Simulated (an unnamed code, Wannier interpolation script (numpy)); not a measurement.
# honeycomb Sn sheet capped with F on both sides: spin Hall conductivity from Wannier functions, part 2 of 2

Aim: the intrinsic spin Hall conductivity of honeycomb Sn sheet capped with F on both sides and its change with filling.

unnamed code; PBE, plane waves, spinors with spin–orbit coupling; Wannier interpolation.

So far. Step 5 (Topological invariants): The Z₂ index is 1: the filled bands are those of a quantum spin Hall system, with protected edge states across the direct gap. Step 6 (The Wannier set): The run wrote the overlaps, projections and energies for the next step.

**8. A changed input**

Level of this step: Wannier interpolation of PBE plane-wave DFT on spinors with spin-orbit coupling, PAW potentials; rigid bands, intrinsic parts (Wannier interpolation script (numpy)).

One choice of the model is changed to see whether the results hang on it: another start of the spread descent.

The input, berry.in:

```
seed = w
model = projections
fermi_energy = -3.73603
temperature = 100
threads = 4
meshes = 36 36 1  81 81 1
reduce_mesh = true
outer_window = -27.7 8.07
frozen_window = -27.7 -0.59
subspace_iterations = 15
spread_steps = 150
broadening = 0.05
start = sp3
bands_file = bands.tsv
path = 0 0 0  0.5 -0 0  0.33333333 0.33333333 0  0 0 0
check_window = 1.65
```

On the command line:

```sh
> python berry.py berry.in
```

The program printed:

```text
Wannier interpolation of Berry-phase quantities

 bands 86, functions 52, k-points 9 (3 3 1), neighbours 8
 states in the outer window: 74 to 84; frozen: 42 to 46
 subspace: Omega_I = 37.1528 A^2 after 15 iterations; least singular value of the projections 4.31e-01; spread descent 150 steps; share on the trial orbitals 0.9931
 total spread 42.9549 A^2
   n      centre (A)                     spread (A^2)
   1    0.7545    3.3437    9.1284     1.6381
   2    0.7545    3.3437    9.1284     1.6381
   3    3.2748    1.0213    8.2920     1.6366
   4    3.2748    1.0213    8.2920     1.6366
   5    0.0008    2.9106    8.1094     1.9096
   6    0.0008    2.9106    8.1094     1.9096
[...]
sums are averaged over 24 operations of the point group (12 with time reversal)

 bands on the path within 1.65 eV of the Fermi level: miss against the run's own, r.m.s. 63.9 meV, largest 200 meV (322 levels)
 model ready after 5 s

 anomalous Hall conductivity at the Fermi level (S/cm)
   mesh            T = 0: yz          zx          xy    |  T: yz          zx          xy       seconds   points summed
   36   36    1          0.0         0.0         0.0  |         0.0         0.0         0.0       2.0      1296
   81   81    1          0.0         0.0         0.0  |         0.0         0.0         0.0       1.1       675
 mesh 36 36 1: spin Hall z:xy x:yz y:zx     222.5       0.5       1.8; orbital    -388.4     -13.4     -98.7; Nernst   0.000   0.000   0.000
 mesh 81 81 1: spin Hall z:xy x:yz y:zx     224.5       0.5       1.8; orbital    -397.1     -13.5     -99.7; Nernst   0.000   0.000   0.000
 largest part removed by the averaging on the shifted mesh 36 36 1 (noise of model and mesh): ahc 0, shc 0, ohc 12

 at the Fermi level, T = 100 K: states below 42.000, density of states 0.000 /eV a cell
[...]
plasma energies xx yy zz (eV):    0.000    0.000    0.000
[...]
spin Hall conductivity ((hbar/e) S/cm); rows current, columns field
   x        -8.8        0.0        0.0
             0.0        8.8        0.5
             0.0       -1.8        0.0
   y         0.0        8.8       -0.5
             8.8        0.0        0.0
             1.8        0.0        0.0
   z         0.0      224.5        0.0
          -224.5        0.0        0.0
             0.0        0.0        0.0
 orbital (atom-centred) Hall conductivity ((hbar/e) S/cm); rows current, columns field
   x       -63.2        0.0        0.0
             0.0       63.2      -13.5
             0.0       99.7        0.0
   y         0.0       63.2       13.5
            63.2        0.0        0.0
           -99.7        0.0        0.0
   z         0.0     -397.1        0.0
           397.1        0.0        0.0
             0.0        0.0        0.0
[...]
done after 8 s
```

The job ended after 8.2 s (4 threads of Arm Neoverse V2, shared host; peak memory 0.13 GiB).

Read from the output:

| Property | Result |
| --- | --- |
| gauge-invariant spread | 37.15 Å² |
| miss along the path near the Fermi energy, r.m.s. | 0.06394 eV |
| miss along the path near the Fermi energy, largest | 0.2001 eV |
| total spread | 42.95 Å² |

The miss along the path goes from 64 to 64 meV r.m.s. That is beyond the limits, so its sums don't count.

**9. Another try**

One choice of the model is changed to see whether the results hang on it: a long subspace iteration.

berry.in, as its differences from that of step 8:

```diff
@@ -9,6 +9,6 @@
 frozen_window = -27.7 -0.59
-subspace_iterations = 15
 spread_steps = 150
+start = atomic
 broadening = 0.05
-start = sp3
+subspace_iterations = 120
 bands_file = bands.tsv
```

On the command line:

```sh
> python berry.py berry.in
```

The program printed:

```text
Wannier interpolation of Berry-phase quantities

 bands 86, functions 52, k-points 9 (3 3 1), neighbours 8
 states in the outer window: 74 to 84; frozen: 42 to 46
 subspace: Omega_I = 37.1464 A^2 after 38 iterations; least singular value of the projections 4.31e-01; spread descent 150 steps; share on the trial orbitals 0.9926
 total spread 42.9973 A^2
   n      centre (A)                     spread (A^2)
   1   -0.7594    3.3399    9.1267     1.6355
   2   -0.7602    3.3421    9.1240     1.6257
   3    3.2755    1.0186    8.2932     1.6367
   4    3.2811    1.0257    8.2948     1.6294
   5   -0.0007    2.9081    8.1028     1.9004
   6    0.0013    2.9077    8.1026     1.9030
[...]
sums are averaged over 24 operations of the point group (12 with time reversal)

 bands on the path within 1.65 eV of the Fermi level: miss against the run's own, r.m.s. 61.5 meV, largest 204 meV (322 levels)
 model ready after 5 s

 anomalous Hall conductivity at the Fermi level (S/cm)
   mesh            T = 0: yz          zx          xy    |  T: yz          zx          xy       seconds   points summed
   36   36    1          0.0         0.0         0.0  |         0.0         0.0         0.0       2.0      1296
   81   81    1          0.0         0.0         0.0  |         0.0         0.0         0.0       1.1       675
 mesh 36 36 1: spin Hall z:xy x:yz y:zx     222.5       0.5       1.7; orbital    -388.0     -13.7     -99.0; Nernst   0.000   0.000   0.000
 mesh 81 81 1: spin Hall z:xy x:yz y:zx     218.2       0.5       1.7; orbital    -391.2     -13.7    -100.2; Nernst   0.000   0.000   0.000
 largest part removed by the averaging on the shifted mesh 36 36 1 (noise of model and mesh): ahc 0, shc 0, ohc 9

 at the Fermi level, T = 100 K: states below 42.000, density of states 0.000 /eV a cell
[...]
plasma energies xx yy zz (eV):    0.000    0.000    0.000
[...]
spin Hall conductivity ((hbar/e) S/cm); rows current, columns field
   x        -8.5        0.0        0.0
             0.0        8.5        0.5
             0.0       -1.7        0.0
   y         0.0        8.5       -0.5
             8.5        0.0        0.0
             1.7        0.0        0.0
   z         0.0      218.2        0.0
          -218.2        0.0        0.0
             0.0        0.0        0.0
 orbital (atom-centred) Hall conductivity ((hbar/e) S/cm); rows current, columns field
   x       -68.1        0.0        0.0
             0.0       68.1      -13.7
             0.0      100.2        0.0
   y         0.0       68.1       13.7
            68.1        0.0        0.0
          -100.2        0.0        0.0
   z         0.0     -391.2        0.0
           391.2        0.0        0.0
             0.0        0.0        0.0
[...]
done after 8 s
```

Elapsed: 8.6 s, on 4 threads; peak memory 0.13 GiB; 17 s of CPU time.

Read from the output:

```yaml
gauge_invariant_spread: 37.15 Å²
miss_along_the_path_near_the_fermi_energy_r_m_s: 0.06148 eV
miss_along_the_path_near_the_fermi_energy_largest: 0.2038 eV
total_spread: 43.00 Å²
```

The miss along the path goes from 64 to 61 meV r.m.s. That is beyond the limits, so its sums don't count.

**10. Results**

- Hall conductivities: none obtained

What this shows: No Hall value is taken from this chain: the model missed its limits, as told above.

[Logs and program files are shortened in this print: banners, set-up blocks, solver, clock and traceback lines can be left out without a mark of their own.]

[Logs are printed without paths, hosts, clocks, repeated set-up lines and the standing remarks that a program may print on its own settings, such as how far it seeks lower states.]

[Hosts, paths, dates, database ids (printed as entryN), source tags and the programs' standing remarks are cut or masked in the printed files.]

[Where a cell is said to come from a database of computed structures, the database is the Materials Project.]

[Lattice constants of own cells that a recipe calls measured were typed without a cited source.]
